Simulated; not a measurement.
# TiTe2 monolayer (1T): heat capacity C_V against temperature, fitted and tested on a withheld row

System: TiTe2 monolayer (1T), 1 Ti and 2 Te in the cell. Cell as run: a = 3.629, b = 3.629, c = 30.424 Å, angles 90.0, 90.0, 120.0°, 3 atoms. From the study “TiTe2 monolayer (1T): phonons and vibrational spectra”.

Method: DFT LDA, scalar-relativistic, plane waves, PAW; PAW set soft_1. Settings shared by all rows: cutoff 420 eV, 20×20×1 k-mesh, 4×4×1 q-mesh, Methfessel-Paxton occupations, smearing width 0.2 eV, PAW set soft 1. Values taken over the cell's volume include its vacuum. The program's warnings: symmetry narrowed by fft grid. In a sheet or slab the interpolated bending branch near Γ is rough, since the rotational sum rule isn't imposed. Spin-orbit coupling is left out, which can matter for the heavy elements here. The starting cell was built on a prototype and not taken from a measurement. These are harmonic frequencies at zero temperature: anharmonic shifts, linewidths and thermal expansion are left out.

Harmonic thermodynamic functions per atom, from the density of states. Interpolated from a 4×4×1 q mesh.

Results; the value marked ? is withheld:

```tsv
temperature (K)	heat capacity C_V (J/mol-atom/K)
0	0.00
100	17.89
200	22.63
300	23.84
400	?
500	24.52
600	24.64
700	24.72
800	24.76
900	24.80
1000	24.82
```

Q: What heat capacity C_V should the row at temperature = 400 K hold? Fit a suitable law to the other rows.

**Law.** At high temperature the harmonic heat capacity approaches 3R as C_V = 3R (1 − Θ²/20T² + b/T⁴), a parabola in 1/T², with Θ the second-moment Debye temperature. Only rows above 0.85 × 3R are used. In symbols, C_V = c0 + c1 w + c2 w², w = 10⁴/T², with heat capacity C_V in J/mol-atom/K.

**Fit.** Least squares on 8 rows gives c0 = 24.9224, c1 = -10.2072 and c2 = 4.1514.

```tsv
temperature (K)	w	computed	fit	computed − fit
200	0.25	22.63	22.630	0.000
300	0.11111	23.84	23.840	0.000
500	0.04	24.52	24.521	-0.001
600	0.027778	24.64	24.642	-0.002
700	0.020408	24.72	24.716	0.004
800	0.015625	24.76	24.764	-0.004
900	0.012346	24.80	24.797	0.003
1000	0.01	24.82	24.821	-0.001
```

The intercept, 24.92, stands against 3R = 24.94 J/(mol K). From the linear term, Θ = √(−20 × 10⁴ c1 / c0) = 286 K.

**Prediction.** At temperature = 400 K, w = 0.0625, so the law predicts 24.301 J/mol-atom/K. The computed value is 24.30 J/mol-atom/K, within one unit of its last digit of the prediction. The row lies between fitted rows, so this is an interpolation. The miss is of the size of the rounding of the printed values.

Cost of the run (DFPT phonons, LDA, TiTe2, 3 atoms, k-mesh 20×20×1, cutoff 420 eV, q-mesh 4×4×1): 23 min of wall time on 4 threads of Arm Neoverse V2, shared host.

[Logs are printed without paths, hosts, clocks, repeated set-up lines and the standing remarks that a program may print on its own settings, such as how far it seeks lower states.]

[Hosts, paths, dates, database ids (printed as entryN), source tags and the programs' standing remarks are cut or masked in the printed files.]
